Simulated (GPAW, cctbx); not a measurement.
# How far are the atoms of Rb2LiPI6 from free atoms?

Aim: compute the bonding part of the density of Rb2LiPI6, find which reflections carry it, and see how it biases an ordinary refinement.

The cell comes from substitution in a known structure type and wasn't matched to any measured phase. All numbers below are calculated.

## 1. Find the equilibrium geometry

The density hangs on the geometry, so cell and atoms are relaxed first, with the symmetry held. The cutoff is set higher than for the density because stress converges slowly with plane waves.

Settings: GPAW 26.7.0, PBE, 670 eV, 2×2×2 k-points, Fermi–Dirac width 0.05 eV, BFGS to 0.03 eV/Å.

```text
cell
1.0
     0.000000000    5.593500000    5.593500000
     5.593500000    0.000000000    5.593500000
     5.593500000    5.593500000    0.000000000
I Rb P Li
6 2 1 1
Direct
0.754600000 0.245400000 0.245400000
0.754600000 0.245400000 0.754600000
0.245400000 0.754600000 0.245400000
0.754600000 0.754600000 0.245400000
0.245400000 0.754600000 0.754600000
0.245400000 0.245400000 0.754600000
0.750000000 0.750000000 0.750000000
0.250000000 0.250000000 0.250000000
0.000000000 0.000000000 0.000000000
0.500000000 0.500000000 0.500000000
```

```console
$ OMP_NUM_THREADS=1 mpirun -n 4 gpaw python run.py > gpaw.log
```

```text
BFGS:    0      -25.611376        0.581432
BFGS:    1      -25.625804        0.566893
BFGS:    2      -25.828842        0.322247
BFGS:    3      -25.933459        0.174631
...
BFGS:    6      -25.971326        0.112010
BFGS:    7      -25.975773        0.039491
BFGS:    8      -25.976824        0.008664
cell  8.2759 8.2759 8.2759  60.00 60.00 60.00
volume 400.803 A^3, largest force 0.000 eV/A, largest stress 0.03 GPa
```

The cell moved far, while the k-mesh and basis were chosen for the start, so the final shape may be somewhat biased.

After 8 steps the volume has changed by +14.5 % and the energy by -0.365 eV; the largest stress left is 0.03 GPa. It took 3.3 min on 4 cores of Arm Neoverse N1 (shared host), peak memory 1.2 GiB.

Relaxed structure: Fm-3m (no. 225), a = 11.7039 Å, b = 11.7039 Å, c = 11.7039 Å, α = 90.00°, β = 90.00°, γ = 90.00°.

| atom | mult. | x | y | z |
| --- | --- | --- | --- | --- |
| I1 | 24 | 0.2403 | 0 | 0 |
| Rb1 | 8 | 1/4 | 1/4 | 3/4 |
| P1 | 4 | 0 | 0 | 0 |
| Li1 | 4 | 1/2 | 0 | 0 |

## 2. Density and charge transfer

X-rays see the whole electron density, so the PAW density is rebuilt with its core regions. Subtracting spherical free atoms from the same code cancels the cores and leaves the deformation density Δρ, the part due to bonding.

Settings: PBE, 550 eV, 3×3×3 k-points, Fermi–Dirac width 0.05 eV; primitive cell of 10 atoms.

```console
$ OMP_NUM_THREADS=1 mpirun -n 4 gpaw python run.py > gpaw.log
```

```text
|iter:   1|       0s |  -26.722322 | -0.78 |       |
|iter:   2|       3s |  -26.544841 | -2.59 | -1.30 |
|iter:   3|       5s |  -26.198028 | -2.67 | -1.36 |
...
|iter:   7|      15s |  -26.158842c| -6.17 | -3.28 |
|iter:   8|      18s |  -26.158850c| -7.12 | -3.77 |
|iter:   9|      20s |  -26.158851c| -7.96c| -4.38c|
```

```text
grid (90, 90, 90)  electrons 410.000  moved by bonding 1.306 e
deformation density beyond 0.5 A of the nuclei: max 0.050, min -0.050 e/A^3
atom        x       y       z   Voronoi charge  moment
I 1    0.7597  0.2403  0.2403     -0.134       0.00
I 2    0.7597  0.2403  0.7597     -0.134       0.00
I 3    0.2403  0.7597  0.2403     -0.134       0.00
I 4    0.7597  0.7597  0.2403     -0.134       0.00
I 5    0.2403  0.7597  0.7597     -0.134       0.00
I 6    0.2403  0.2403  0.7597     -0.134       0.00
Rb7    0.7500  0.7500  0.7500      0.248       0.00
Rb8    0.2500  0.2500  0.2500      0.248       0.00
P 9    0.0000  0.0000  0.0000      0.186       0.00
Li10   0.5000  0.5000  0.5000      0.123       0.00
mean inner potential of superposed free atoms 11.533 V
total magnetic moment 0.000 muB
```

Deformation density in a plane through the shortest contact of the I atom at the origin, in 0.01 e/Å³ (clipped at ±99); x from -1.6 to 4.4 Å, y from 2.4 down to -2.4 Å:

```text
  1   0   0   0   0   0   0   1   1   0  -2  -2  -2   0   1   1
  0   0   0   0   0   0   0   0   0   0  -3  -4  -3   0   0   0
  0   0   0   1   1   1   0   0   0   1   2   3   2   1   0   0
  0   0   1   2   2   1   0   0   0   0   2   4   2   0   0   0
  0   0   0   2   2   0   0   1   0  -2  -2   0  -2  -2   0   1
  0   0  -2  -1   .  -2  -3   2   2  -2  -3   .  -3  -2   2   2
  0  -1  -3   .   .   .  -4   3   4   0   .   .   .   0   4   3
  0   0  -2  -1   .  -2  -3   2   2  -2  -3   .  -3  -2   2   2
  0   0   0   2   2   0   0   1   0  -2  -2   0  -2  -2   0   1
  0   0   1   2   2   1   0   0   0   0   2   4   2   0   0   0
  0   0   0   1   1   1   0   0   0   1   2   3   2   1   0   0
  0   0   0   0   0   0   0   0   0   0  -3  -4  -3   0   0   0
  1   0   0   0   0   0   0   1   1   0  -2  -2  -2   0   1   1
```

Atoms in or within 0.15 Å of the plane: I (0.0, 0.0), P (2.8, 0.0) Å. Dots mark points within about 0.45 Å of a nucleus; large values next to them are atomic features.

I gains most (-0.13 e) and Rb loses most (+0.25 e), as electronegativity suggests. Such charges fall far short of formal ones, since overlapping free atoms already put density on their neighbours. Along the shortest contact from the I atom at the map's origin, I–P at 2.81 Å, Δρ is +0.05 e/Å³ at the midpoint: little piles up between the atoms. At the midpoints of other shortest contacts it is 0.00 (I–Li, 3.04 Å) e/Å³. Point values carry grid noise of about 0.01 e/Å³. The run needed 9 iterations, 39 s.

## 3. Structure factors

The Fourier components of Δρ, added to those of the free atoms, give the static X-ray structure factors; the Mott–Bethe relation turns them into the Fourier components V of the potential that fast electrons feel.

```text
static structure factors of the conventional cell: F in electrons, V (Mott-Bethe) in volts
   h  k  l      d  |F| table  |F| free   |F| DFT   change   |V| free  |V| DFT  change %
   1  1  1  6.7572   120.008   120.050   119.861   -0.189     0.729    0.754      3.4
   0  2  0  5.8520   190.910   190.650   191.049    0.399     1.225    1.186     -3.2
   0  2  2  4.1380    53.979    53.957    55.740    1.783     0.209    0.297     41.7
   1  3  1  3.5289    17.455    17.532    17.319   -0.213     0.177    0.185      4.3
   2  2  2  3.3786  1291.881  1292.434  1294.140    1.706     6.334    6.278     -0.9
   0  4  0  2.9260  1349.082  1349.833  1350.208    0.375     6.794    6.785     -0.1
   1  3  3  2.6851    69.421    69.382    69.510    0.127     0.232    0.229     -1.1
   0  4  2  2.6171   146.685   146.957   146.896   -0.061     0.854    0.855      0.1
   2  4  2  2.3890    60.053    60.182    59.173   -1.009     0.034    0.051     48.3
   3  3  3  2.2524   146.472   146.498   146.672    0.174     0.540    0.538     -0.5
   1  5  1  2.2524   171.198   171.398   171.286   -0.112     0.810    0.811      0.2
   0  4  4  2.0690  1200.876  1201.593  1200.491   -1.101     5.057    5.071      0.3
   1  5  3  1.9783    86.924    87.039    86.829   -0.210     0.415    0.417      0.6
   2  4  4  1.9507   123.918   124.036   123.591   -0.445     0.587    0.592      0.8
```

The largest X-ray change is +1.78 e on 022, 3.3 % of |F|. For electrons V goes as (Z − F)/g², so a change of F counts against Z − F, which is small at low angle and wherever the atoms' terms cancel: |V| of 022 moves by +41.7 % (0.21 to 0.30 V) against +3.3 % in |F|. The last three rows still change by up to 1.10 e; the table stops while the angles are still low. The tabulated Hartree–Fock atoms differ from the free DFT atoms by up to 0.75 e, so the choice of reference atom matters too.

## 4. The functional ladder

The same geometry is run with other functionals, to see whether the bonding signal is larger than the spread between approximations. Free atoms are LDA for LDA and PBE otherwise; meta-GGAs and hybrids keep PBE cores. Any other changed setting is in the row's label.

```csv
run,ΔF 022 (e),ΔF 222 (e),ΔF 044 (e),q(I) (e),moved (e),time
PBE,+1.783,+1.706,-1.101,-0.134,1.306,39 s
LDA,+1.707,+1.355,-1.034,-0.126,1.192,36 s
r2SCAN,+2.009,+1.826,-1.478,-0.152,1.486,88 s
```

At the base's settings ΔF(022) spans +1.707 to +2.009 e, a spread of 17 % of the PBE value; over the three listed reflections the spread is at most 40 %, so the sign holds and the size hangs on the functional. Times are from shared hosts.

## 5. Refining ordinary atoms against data with bonding

Routine crystallography fits spherical atoms. To see the bias, intensities are simulated from tabulated atoms plus the DFT change ΔF, so that bonding alone can misfit (18498 reflections of the full sphere, merged to the counts below, to 0.45 Å, 1 % proportional noise plus counting noise, assumed isotropic U as listed, Δρ smeared by the mean U) and refined with cctbx over different ranges.

```
                    range  data      R1  GooF  U I1 (true 0.0067)  U Rb1 (true 0.0077)  U P1 (true 0.0104)  U Li1 (true 0.0145)  largest shift (Å)  Δρ max, min (e/Å³)
                 all data   524  0.0034  0.99              0.0067               0.0077              0.0104               0.0145             0.0000         0.25, -0.19
 low resolution, d > 0.84    99  0.0024  0.94              0.0067               0.0077              0.0103               0.0132             0.0001         0.10, -0.07
     high order, d < 0.75   389  0.0041  1.00              0.0067               0.0077              0.0104               0.0149             0.0000         0.20, -0.21
occupancies free, d > 0.7   162  0.0025  0.95              0.0067               0.0077              0.0102               0.0145             0.0001         0.18, -0.11
```

With all data GooF is 0.99, so at this noise the bonding hardly shows; the top residual peak lies 0.79 Å from Rb and 3.62 Å from I. No U is off by more than 3 s.u. at low resolution. With I1 held at 1 and the scale free, the other occupancies refine to Rb1 1.000(0.001), P1 0.998(0.004) and Li1 1.020(0.022), within three s.u. of full.

## 6. Answer

Bonding moves 1.31 e in the primitive cell of Rb2LiPI6 and changes the structure factors of the conventional cell in the table above by at most 1.78 e (022, 3.3 %). The shortest bond, I–P, has Δρ = +0.05 e/Å³ at its midpoint. At the base's settings ΔF(022) spans +1.707 to +2.009 e, a spread of 17 % of the PBE value; over the three listed reflections the spread is at most 40 %, so the sign holds and the size hangs on the functional. With all data GooF is 0.99, so at this noise the bonding hardly shows. Limits: static density, frozen cores, no spin–orbit coupling.

[Outputs are excerpts: Python notices, other lines and further rows are left out; steps that failed or that the build refused (PBEsol, TPSS) are not shown.]

[Logs are printed without paths, hosts, clocks, repeated set-up lines and the standing remarks that a program may print on its own settings, such as how far it seeks lower states.]
